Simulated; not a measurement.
**Alpha-In2S3 ferroelectric layer bilayer (AB) in a perpendicular field**

Aim: how the alpha-In2S3 ferroelectric layer bilayer (AB) screens a field along its normal, and what the field does to its bands. A positive field points along +c.

Calculated with an electronic-structure code; plane-wave DFT, PBE-D3(BJ), built-in PAW, in the first sound run; inputs show where later runs differ.

## Step 1: The starting structure

The cell holds 10 atoms: 6 S and 4 In. Cell: a = 3.940 Å, b = 3.940 Å, c = 63.550 Å, α = 90.0°, β = 90.0°, γ = 120.0°. Regions: layer 1: alpha-In2S3 ferroelectric layer, 5 atoms (3 S and 2 In); layer 2: alpha-In2S3 ferroelectric layer, 5 atoms (3 S and 2 In). Vacuum lies along c.

Structure file:

```cif
data_structure
_symmetry_space_group_name_H-M 'P 1'
_symmetry_Int_Tables_number 1
_cell_length_a 3.9400
_cell_length_b 3.9400
_cell_length_c 63.5501
_cell_angle_alpha 90.000
_cell_angle_beta 90.000
_cell_angle_gamma 120.000
_cell_volume 854.36
loop_
_atom_site_label
_atom_site_type_symbol
_atom_site_fract_x
_atom_site_fract_y
_atom_site_fract_z
_atom_site_occupancy
S1 S 0.00000 0.00000 0.37215 1
In2 In 0.33333 0.66667 0.39163 1
S3 S 0.33333 0.66667 0.43050 1
In4 In 0.66667 0.33333 0.45673 1
S5 S 0.00000 0.00000 0.47640 1
S6 S 0.66667 0.33333 0.52360 1
In7 In 0.00000 0.00000 0.54309 1
S8 S 0.00000 0.00000 0.58196 1
In9 In 0.33333 0.66667 0.60818 1
S10 S 0.66667 0.33333 0.62785 1
```

## Step 2: Relaxing the slab

The starting cell is a guess, so the in-plane lattice and the atoms are relaxed first, with the slab cut off from its images along the normal.

Contents of input.yaml:

```yaml
crystal:
  lattice:
    - [3.94, 0.0, 0.0]
    - [-1.97, 3.4121400909, 0.0]
    - [0.0, 0.0, 63.5501318428]
  atoms:
    - { symbol: S, position: [0.0, 0.0, 0.372147143] }
    - { symbol: In, position: [0.3333333333, 0.6666666667, 0.3916336893] }
    - { symbol: S, position: [0.3333333333, 0.6666666667, 0.4305006425] }
    - { symbol: In, position: [0.6666666667, 0.3333333333, 0.4567270764] }
    - { symbol: S, position: [0.0, 0.0, 0.4763965871] }
    - { symbol: S, position: [0.6666666667, 0.3333333333, 0.5236034129] }
    - { symbol: In, position: [0.0, 0.0, 0.5430899592] }
    - { symbol: S, position: [0.0, 0.0, 0.5819569124] }
    - { symbol: In, position: [0.3333333333, 0.6666666667, 0.6081833463] }
    - { symbol: S, position: [0.6666666667, 0.3333333333, 0.627852857] }
  periodic: [true, true, false]
kpoints:
  mp_grid: { grid: [12, 12, 1] }
hamiltonian:
  xc: pbe
  dispersion: d3bj
scf:
  occupations: { method: fermi_dirac, width: 0.05 }
  convergence: { dr2_threshold: 1.0e-09 }
relax:
  f_tol: 0.004
  max_steps: 90
  cell: {}
output:
  write_potential: true
  write_density: true
  volumetric_format: npy
```

Launch:

```bash
$ dft run input.yaml --threads 4 --pin off --max-ram 12288MiB --backend cpu --events-out ev --progress --plain --runs-dir out
```

Numbers of over 12 decimals in the logs are rounded to 6 here.

Output:

```text
Warning: relax.cell: scf.convergence.dr2_threshold = 1e-9 eV is looser than the 1.4512325882e-10 eV advised for a relaxation that steers and ends on the stress (1e-10 eV for each atom of the cell: 10, times the square of relax.cell.stress_2d_tol = 0.05 N/m over 26.3 Å (the atoms' height at the walk's start and 5 Å past either face), 1.905e-2 GPa, over a crystal's default 0.05). What an SCF threshold leaves in a stress goes as its square root, and in the free energy as the threshold itself, and one threshold admits the most on a small cell: [figures from the program's tests cut] Set scf.convergence.dr2_threshold to 1.4512325882e-10 eV or tighter. [rest of the remark cut]
Engine: dft, aarch64-unknown-linux-gnu
Pseudopotentials: kind: paw
Pseudopotential: S, paw, valence charge 6, recommended cutoff 420 eV (normal), S.paw
Pseudopotential: In, paw, valence charge 13, recommended cutoff 420 eV (normal), In.paw
Functional definition: PBE
  parameter kappa = 0.804
  parameter beta = 0.066725
  exchange = pbe_x(kappa = kappa, mu = beta*pi^2/3)
  correlation = pbe_c(beta = beta)
Crystal: 10 atoms, lattice volume = 854.357 Å³
Basis set: ecut = 420 eV, 16929 PW (Γ), exchange–correlation on 54×54×864 points (8 copies of the dense FFT grid, shifted against one another)
Bands: 54, of which v1, the nominal top of the filled ones, is band 44 counted from 1 (43 counted from 0)
Symmetry: 6 space group operations
Space group: P3m1 (ITA 156), of the structure as read, at distance tolerance 9.5e-5 Å
k-points: 19 of 144 (time reversal used)
Non-local potential: S, projectors of the file, l = 0: 2, l = 1: 2, l = 2: 2
Non-local potential: In, projectors of the file, l = 0: 2, l = 1: 2, l = 2: 2, l = 3: 2
PAW form: soft (Blöchl's): semilocal exchange-correlation on the pseudo side does not see the compensation charge
PAW one-centre angular grid: S, 110 points (default); XC on 64 Gauss nodes
PAW one-centre angular grid: In, 590 points (default); XC on 64 Gauss nodes
Initial density: superposition of atomic densities (neutral atoms: chi_scale 0, normalization atom), corrected by the library's trained network
Initial wavefunctions: pseudopotential atomic-orbital guess
Functional: x = pbe(κ = 0.804, μ = 0.219515), c = pbe(β = 0.066725)
SCF iter   1: F=—  HF=-27811.525698 eV  |F-HF|=—  |Δ(HF+E_count)|=         —  Δρ=8.46e-4  dr2=3.13e-1  ethr=1.77e-3  ⟨swp⟩=14.2  Hψ=6577  notcnv=0  defer=10
preconditioner: auto → Resta (q_TF=auto, 1.868 Å⁻¹)  ε∞=1.9  [insulator: Δε(μ)=1.058 eV  Ē_g=12.828 eV  σ=0.050 eV  W_gap=1.00  n_scr=78 (ndim 8)  ℏωp=11.9 eV  f_vac=0.690  D(μ)=0.00/eV (n_scr^D=0)  ε∞_Penn≈1.9  vacuum switching on, ρ_ref=1.2e-2 e/Å³]
SCF iter   2: F=—  HF=-27811.897720 eV  |F-HF|=—  |Δ(HF+E_count)|=   3.72e-1  Δρ=9.77e-3  dr2=8.12e1  ethr=3.56e-4  ⟨swp⟩=4.7  Hψ=1746  notcnv=0  defer=70  recentre
preconditioner: auto → LDOS  [metal: Δε(μ)=0.027 eV  Ē_g=12.517 eV  σ=0.050 eV  W_gap=0.13  n_scr=78 (ndim 8)  ℏωp=11.9 eV  f_vac=0.690  D(μ)=9.74/eV (n_scr^D=28)  β→1.0]
SCF iter   3: F=—  HF=-27811.519134 eV  |F-HF|=—  |Δ(HF+E_count)|=   3.79e-1  Δρ=6.54e-4  dr2=2.52e-1  ethr=3.56e-4  ⟨swp⟩=4.1  Hψ=1638  notcnv=0  defer=49
SCF iter   4: F=—  HF=-27811.510838 eV  |F-HF|=—  |Δ(HF+E_count)|=   8.30e-3  Δρ=5.26e-4  dr2=2.00e-1  ethr=2.86e-4  ⟨swp⟩=1.4  Hψ=1209  notcnv=0  defer=53
SCF iter   5: F=—  HF=-27811.499399 eV  |F-HF|=—  |Δ(HF+E_count)|=   1.14e-2  Δρ=4.38e-4  dr2=1.35e-1  ethr=2.27e-4  ⟨swp⟩=1.8  Hψ=1042  notcnv=0  defer=52
SCF iter   6: F=—  HF=-27811.495451 eV  |F-HF|=—  |Δ(HF+E_count)|=   3.95e-3  Δρ=3.88e-4  dr2=9.31e-2  ethr=1.53e-4  ⟨swp⟩=1.5  Hψ=1221  notcnv=0  defer=72
SCF iter   7: F=—  HF=-27811.490905 eV  |F-HF|=—  |Δ(HF+E_count)|=   4.55e-3  Δρ=3.14e-4  dr2=6.26e-2  ethr=1.06e-4  ⟨swp⟩=1.1  Hψ=950  notcnv=0  defer=72
SCF iter   8: F=—  HF=-27811.485893 eV  |F-HF|=—  |Δ(HF+E_count)|=   5.01e-3  Δρ=2.84e-4  dr2=1.91e-2  ethr=7.11e-5  ⟨swp⟩=1.8  Hψ=1025  notcnv=0  defer=72
SCF iter   9: F=—  HF=-27811.485811 eV  |F-HF|=—  |Δ(HF+E_count)|=   8.22e-5  Δρ=1.93e-4  dr2=1.93e-2  ethr=2.17e-5  ⟨swp⟩=1.7  Hψ=1302  notcnv=0  defer=70
SCF iter  10: F=—  HF=-27811.484309 eV  |F-HF|=—  |Δ(HF+E_count)|=   1.50e-3  Δρ=1.24e-4  dr2=2.11e-3  ethr=2.17e-5  ⟨swp⟩=1.2  Hψ=952  notcnv=0  defer=70
SCF iter  11: F=—  HF=-27811.484273 eV  |F-HF|=—  |Δ(HF+E_count)|=   3.64e-5  Δρ=7.57e-5  dr2=1.62e-3  ethr=2.40e-6  ⟨swp⟩=2.9  Hψ=1417  notcnv=0  defer=70
SCF iter  12: F=—  HF=-27811.484159 eV  |F-HF|=—  |Δ(HF+E_count)|=   1.14e-4  Δρ=3.46e-5  dr2=1.78e-4  ethr=1.84e-6  ⟨swp⟩=1.3  Hψ=1114  notcnv=0  defer=71
SCF iter  13: F=—  HF=-27811.484148 eV  |F-HF|=—  |Δ(HF+E_count)|=   1.14e-5  Δρ=9.35e-6  dr2=3.70e-6  ethr=2.02e-7  ⟨swp⟩=2.2  Hψ=1343  notcnv=0  defer=69
SCF iter  14: F=—  HF=-27811.484260 eV  |F-HF|=—  |Δ(HF+E_count)|=   1.13e-4  Δρ=7.44e-6  dr2=1.02e-6  ethr=4.20e-9  ⟨swp⟩=3.0  Hψ=2128  notcnv=0  defer=69
SCF iter  15: F=—  HF=-27811.484260 eV  |F-HF|=—  |Δ(HF+E_count)|=   2.45e-7  Δρ=2.14e-6  dr2=4.52e-7  ethr=1.16e-9  ⟨swp⟩=2.7  Hψ=1877  notcnv=0  defer=69
SCF iter  16: F=—  HF=-27811.484260 eV  |F-HF|=—  |Δ(HF+E_count)|=   3.73e-8  Δρ=1.19e-6  dr2=5.23e-8  ethr=5.14e-10  ⟨swp⟩=3.0  Hψ=1445  notcnv=0  defer=69
SCF iter  17: F=—  HF=-27811.484260 eV  |F-HF|=—  |Δ(HF+E_count)|=   4.17e-9  Δρ=4.92e-7  dr2=2.40e-9  ethr=5.94e-11  ⟨swp⟩=2.8  Hψ=1518  notcnv=0  defer=69
SCF iter  18: F=—  HF=-27811.484260 eV  |F-HF|=—  |Δ(HF+E_count)|=   3.51e-9  Δρ=3.05e-7  dr2=3.22e-9  ethr=1.14e-12  ⟨swp⟩=11.0  Hψ=8209  notcnv=0
SCF iter  19: F=-27811.484260 eV  HF=-27811.484260 eV  |F-HF|=1.89e-10  |Δ(HF+E_count)|=  2.73e-10  Δρ=1.92e-7  dr2=3.45e-10  ethr=1.14e-12  ⟨swp⟩=7.3  Hψ=6508  notcnv=0
SCF 1 converged in 19 iterations: F = -27811.484260 eV  dr2 = 3.45e-10
  greatest PAW one-centre occupation: 0.985 electrons in one spin orbital (limit 2), on the In atom at site 3 (counted from 0), in its partial waves of l = 2
relax step   1: F+E_penalty+E_count = -27811.48426020 eV  Δ(F+E_penalty+E_count) = +0.000e0 eV  max|allowed force component| = 7.562e-1 eV/Å  Δτ_max = 0.0000 Å  P = -6.272 N/m  Ω = 854.357 Å³  fix = [c, alpha, beta]  reactions: c -0.000 N/m  (19 SCF iters, accepted)
Crystal: 10 atoms, lattice volume = 834.862 Å³
Basis set: ecut = 420 eV, 16509 PW (Γ), exchange–correlation on 54×54×864 points (8 copies of the dense FFT grid, shifted against one another)
Initial density: handed on by an earlier stage of this run
Initial wavefunctions: those handed on with the density
iter 1 solved again at ethr=3.36e-4 eV; its pass at ethr=3.10e-3 eV (dr2=2.96e-1 eV) is discarded
[...]
relax step   3: F+E_penalty+E_count = -27811.72645744 eV  Δ(F+E_penalty+E_count) = -4.635e-2 eV  max|allowed force component| = 1.456e-1 eV/Å  Δτ_max = 0.1946 Å  P = +0.067 N/m  Ω = 829.431 Å³  energy of the carried Pulay correction = +1.378e-3 eV  fix = [c, alpha, beta]  reactions: c +0.000 N/m  (12 SCF iters, accepted)
[...]
relax step   4: F+E_penalty+E_count = -27811.72858913 eV  Δ(F+E_penalty+E_count) = -2.132e-3 eV  max|allowed force component| = 6.118e-2 eV/Å  Δτ_max = 0.0362 Å  P = +0.038 N/m  Ω = 830.109 Å³  energy of the carried Pulay correction = +1.340e-3 eV  fix = [c, alpha, beta]  reactions: c +0.000 N/m  (11 SCF iters, accepted)
[...]
relax step   5: F+E_penalty+E_count = -27811.72887510 eV  Δ(F+E_penalty+E_count) = -2.860e-4 eV  max|allowed force component| = 1.997e-2 eV/Å  Δτ_max = 0.0082 Å  P = -0.003 N/m  Ω = 830.686 Å³  energy of the carried Pulay correction = +1.308e-3 eV  fix = [c, alpha, beta]  reactions: c -0.000 N/m  (9 SCF iters, accepted)
[...]
relax step   6: F+E_penalty+E_count = -27811.72888124 eV  Δ(F+E_penalty+E_count) = -6.135e-6 eV  max|allowed force component| = 2.204e-2 eV/Å  Δτ_max = 0.0053 Å  P = +0.001 N/m  Ω = 830.608 Å³  energy of the carried Pulay correction = +1.312e-3 eV  fix = [c, alpha, beta]  reactions: c +0.000 N/m  (9 SCF iters, accepted)
[...]
relax step   7: F+E_penalty+E_count = -27811.72892694 eV  Δ(F+E_penalty+E_count) = -4.571e-5 eV  max|allowed force component| = 4.377e-4 eV/Å  Δτ_max = 0.0016 Å  P = +0.001 N/m  Ω = 830.528 Å³  energy of the carried Pulay correction = +1.317e-3 eV  fix = [c, alpha, beta]  reactions: c +0.000 N/m  (8 SCF iters, accepted)
Initial wavefunctions: pseudopotential atomic-orbital guess (no wavefunctions were taken with the density)
iter 1 solved again at ethr=1.72e-7 eV; its pass at ethr=3.10e-3 eV (dr2=1.51e-4 eV) is discarded
SCF iter   1: F=—  HF=-27811.727404 eV  |F-HF|=—  |Δ(HF+E_count)|=         —  Δρ=2.29e-5  dr2=7.71e-7  ethr=1.72e-7  ⟨swp⟩=5.7  Hψ=11591  notcnv=0
preconditioner: auto → LDOS  [insulator: Δε(μ)=0.300 eV  Ē_g=12.991 eV  σ=0.050 eV  W_gap=0.83  n_scr=54 (ndim 8)  ℏωp=12.1 eV  f_vac=0.698  D(μ)=0.31/eV (n_scr^D=4)  ε∞_Penn≈1.9  β→1.0]
SCF iter   2: F=—  HF=-27811.727519 eV  |F-HF|=—  |Δ(HF+E_count)|=   1.15e-4  Δρ=8.26e-6  dr2=3.99e-7  ethr=8.76e-10  ⟨swp⟩=3.4  Hψ=2766  notcnv=0
SCF iter   3: F=—  HF=-27811.727519 eV  |F-HF|=—  |Δ(HF+E_count)|=   1.42e-7  Δρ=2.78e-6  dr2=2.35e-7  ethr=4.54e-10  ⟨swp⟩=2.0  Hψ=1863  notcnv=0
SCF iter   4: F=—  HF=-27811.727519 eV  |F-HF|=—  |Δ(HF+E_count)|=   4.37e-9  Δρ=1.89e-6  dr2=3.32e-7  ethr=2.67e-10  ⟨swp⟩=3.1  Hψ=2020  notcnv=0
SCF iter   5: F=—  HF=-27811.727519 eV  |F-HF|=—  |Δ(HF+E_count)|=   2.93e-8  Δρ=1.04e-6  dr2=8.78e-8  ethr=2.67e-10  ⟨swp⟩=1.2  Hψ=1037  notcnv=0
SCF iter   6: F=—  HF=-27811.727519 eV  |F-HF|=—  |Δ(HF+E_count)|=   7.06e-9  Δρ=2.48e-7  dr2=5.13e-9  ethr=9.98e-11  ⟨swp⟩=2.0  Hψ=1244  notcnv=0
SCF iter   7: F=-27811.727519 eV  HF=-27811.727519 eV  |F-HF|=5.82e-11  |Δ(HF+E_count)|=  8.00e-11  Δρ=1.55e-7  dr2=3.29e-10  ethr=1.14e-12  ⟨swp⟩=14.4  Hψ=9763  notcnv=0
SCF 8 converged in 7 iterations: F = -27811.727519 eV  dr2 = 3.29e-10
relax step   8: F+E_penalty+E_count = -27811.72751874 eV  Δ(F+E_penalty+E_count) = +1.408e-3 eV  max|allowed force component| = 5.782e-4 eV/Å  Δτ_max = 0.0000 Å  P = +0.005 N/m  Ω = 830.528 Å³  fix = [c, alpha, beta]  reactions: c +0.000 N/m  stress off target by 5.06e-3 N/m on what of the cell is left free  SCF on the basis re-selected at this cell (its energy is not comparable with the rows above)  (7 SCF iters)
basis re-selected at this cell: Δ(F+E_penalty+E_count) = +1.408e-3 eV, ΔP = +0.004 N/m vs the last step (what re-selecting the basis moved, of the pressure what is left beyond the Pulay correction that the steps carried, after the strain that the cell walked since its last selection, with what the two solves' SCF thresholds leave and, on support functions, any second-order correction that the steps lacked; it is no m [...]
WARN: The output density's exchange-correlation potential varies sharply where the density is thin. Do not read a vacuum level from v_tot or v_xc, or from such a field of the output density. On a cell that repeats whose density bears no net charge and no dipole along the vacuum's axis use v_es (v_loc + v_h of the components); under efield.dipole_correction with no amplitude use v_es + v_field, which holds any externa [...]
SCF converged after 7 iterations
Free energy (F): -27811.727519 eV
Harris-Foulkes:  -27811.727519 eV  (|F-HF|=5.82e-11)
Internal energy: -27811.723878 eV  (E = F + TS)
E sigma→0 (E₀):  -27811.725698 eV
Entropy (-TS):   -0.003641 eV (-0.364 meV/atom)
Fermi energy:    -5.578468 eV
--- Per-component energies (eV) ---
  E_band       = -1340.619292
  E_kinetic    = 1611.951715
  E_local      = -536705.450460  (includes V_loc(G=0)·N_el)
  E_nonlocal   = 1646.614408
  E_hartree    = 267140.368293
  E_xc         = -1439.313937
  E_vxc        = -916.333851  (∫ρ·V_xc dr)
  E_paw        = -20231.481637  (= ΣΔE_a)
  E_vpaw       = -1258.137684  (= ΣTr[D̂ρ^β])
  E_aug_tail   = 0.000115  (compensation charges beyond the density's cutoff)
  E_ewald      = 260168.228036
  E_disp       = -2.640409  (pairwise vdW)
  E_smearing   = -0.003641  (= −TS)
  E_closure    = 0.000000  (closes the sum)
  Σ components = -27811.727519   (vs F -27811.727519, Δ=0.00e0)
--- Forces (eV/Å), atoms counted from 1 ---
  atom   1  S     -0.00000000    -0.00000000    -0.00026776
  atom   2  In     0.00000000     0.00000000     0.00007510
  atom   3  S     -0.00000000    -0.00000000     0.00014060
  atom   4  In    -0.00000000    -0.00000000    -0.00006571
  atom   5  S      0.00000000     0.00000000     0.00011923
  atom   6  S     -0.00000000    -0.00000000    -0.00057819
  atom   7  In     0.00000000     0.00000000     0.00022421
  atom   8  S     -0.00000000    -0.00000000     0.00017167
  atom   9  In     0.00000000    -0.00000000     0.00010875
  atom  10  S      0.00000000     0.00000000     0.00007251
  max |Σ_I F_I| component: 4.14e-7 eV/Å
--- 2D stress c σ (N/m, compression-positive) ---
        0.005057      -0.000000       0.000000
       -0.000000       0.005057      -0.000000
        0.000000      -0.000000       0.000000
  P = ½ c Tr σ = 0.0051 N/m
--- Band table (eV; the first three rows and the last of 19) ---
  k-point 0: bands = [... 40 lower, -6.1560, -6.1560, -5.7682, -5.7682, -5.6629, -4.5351, -3.8211, -2.9694, ... 6 higher]
  k-point 1: bands = [... 40 lower, -6.3337, -6.2938, -5.9905, -5.7372, -5.3634, -4.2039, -3.6337, -2.6831, ... 6 higher]
  k-point 2: bands = [... 40 lower, -6.5857, -6.5845, -6.2291, -5.7250, -4.8480, -3.6725, -3.4296, -2.5869, ... 6 higher]
  k-point 18: bands = [... 40 lower, -7.7866, -7.2993, -7.0013, -5.9313, -4.0151, -3.8473, -2.8274, -2.5911, ... 6 higher]
  the weakly bound empty levels are not read free of the cell's end (no_gap_told)
--- Relaxed structure (7 steps of the walk, 7 accepted, 1 SCFs on fresh bases) ---
  F+E_penalty+E_count = -27811.72751874 eV   max|allowed force component| = 5.782e-4 eV/Å   (the final SCF, on the basis selected at the relaxed cell)
  cell:  # Å, volume = 830.5281 Å³
    - [3.884665, 0.0, 0]
    - [-1.942333, 3.364219, 0]
    - [0, 0, 63.5501318428]
  atoms:
    - { symbol: S, position: [8.588833520677332e-18, 0, 0.376943] }
    - { symbol: In, position: [0.333333, 0.666667, 0.395134] }
    - { symbol: S, position: [0.333333, 0.666667, 0.432880] }
    - { symbol: In, position: [0.666667, 0.333333, 0.458198] }
    - { symbol: S, position: [1.6442491323684625e-18, 0, 0.477315] }
    - { symbol: S, position: [0.666667, 0.333333, 0.523289] }
    - { symbol: In, position: [-3.2260047823982982e-18, 0, 0.541288] }
    - { symbol: S, position: [-5.244161129653245e-18, 0, 0.579028] }
    - { symbol: In, position: [0.333333, 0.666667, 0.604398] }
    - { symbol: S, position: [0.666667, 0.333333, 0.623617] }
```

Elapsed: 4.2 min, on 4 threads of Arm Neoverse V1, shared host; peak memory 1.7 GiB.

The steps of the relaxation:

| step | energy less that of the first step (eV) | largest force component (eV/Å) | volume (Å³) |
| --- | --- | --- | --- |
| 1 | 0.0000 | 0.7562 | 854.36 |
| 2 | -0.1958 | 0.3370 | 834.86 |
| 3 | -0.2422 | 0.1456 | 829.43 |
| 4 | -0.2443 | 0.0612 | 830.11 |
| 5 | -0.2446 | 0.0200 | 830.69 |
| 6 | -0.2446 | 0.0220 | 830.61 |
| 7 | -0.2447 | 0.0004 | 830.53 |
| 8* | -0.2433 | 0.0006 | 830.53 |

Relaxation steps marked * repeat the geometry before them on a plane-wave basis chosen anew for their cell, so energy and pressure can jump there.

The run keeps the 6 symmetry operations that it works with, so distortions that break them were not tested.

| cell as run | before | after | change |
| --- | --- | --- | --- |
| a (Å) | 3.940 | 3.885 | -1.4 % |
| b (Å) | 3.940 | 3.885 | -1.4 % |

The atoms that moved most (Å, along periodic axes as changes of fractional coordinates times the final cell, across vacuum about the mean position):

| atom | dx | dy | dz | length |
| --- | --- | --- | --- | --- |
| S1 | 0.000 | 0.000 | 0.305 | 0.305 |
| S10 | 0.000 | 0.000 | -0.269 | 0.269 |
| In9 | 0.000 | 0.000 | -0.241 | 0.241 |
| In2 | 0.000 | 0.000 | 0.222 | 0.222 |
| S8 | 0.000 | 0.000 | -0.186 | 0.186 |
| S3 | 0.000 | 0.000 | 0.151 | 0.151 |
| In7 | 0.000 | 0.000 | -0.114 | 0.114 |
| In4 | 0.000 | 0.000 | 0.094 | 0.094 |

Final coordinates:

```cif
data_structure
_symmetry_space_group_name_H-M 'P 1'
_symmetry_Int_Tables_number 1
_cell_length_a 3.8847
_cell_length_b 3.8847
_cell_length_c 63.5501
_cell_angle_alpha 90.000
_cell_angle_beta 90.000
_cell_angle_gamma 120.000
_cell_volume 830.53
loop_
_atom_site_label
_atom_site_type_symbol
_atom_site_fract_x
_atom_site_fract_y
_atom_site_fract_z
_atom_site_occupancy
S1 S 0.00000 0.00000 0.37694 1
In2 In 0.33333 0.66667 0.39513 1
S3 S 0.33333 0.66667 0.43288 1
In4 In 0.66667 0.33333 0.45820 1
S5 S 0.00000 0.00000 0.47731 1
S6 S 0.66667 0.33333 0.52329 1
In7 In 0.00000 0.00000 0.54129 1
S8 S 0.00000 0.00000 0.57903 1
In9 In 0.33333 0.66667 0.60440 1
S10 S 0.66667 0.33333 0.62362 1
```

Numbers from this step:

```yaml
energy_at_zero_smearing: -27811.7257 eV
```

The lattice constant a goes from 3.940 to 3.885 Å.

(Continued in part 2 of 4.)

[Logs are printed without paths, hosts, clocks, repeated set-up lines and the standing remarks that a program may print on its own settings, such as how far it seeks lower states.]

[Hosts, paths, dates, database ids (printed as entryN), source tags and the programs' standing remarks are cut or masked in the printed files.]

[Maps of the electrostatic potential energy from the program leave out the sawtooth potential of an applied field or a dipole correction, so their vacuum need not be flat; planar profiles and work functions include it.]
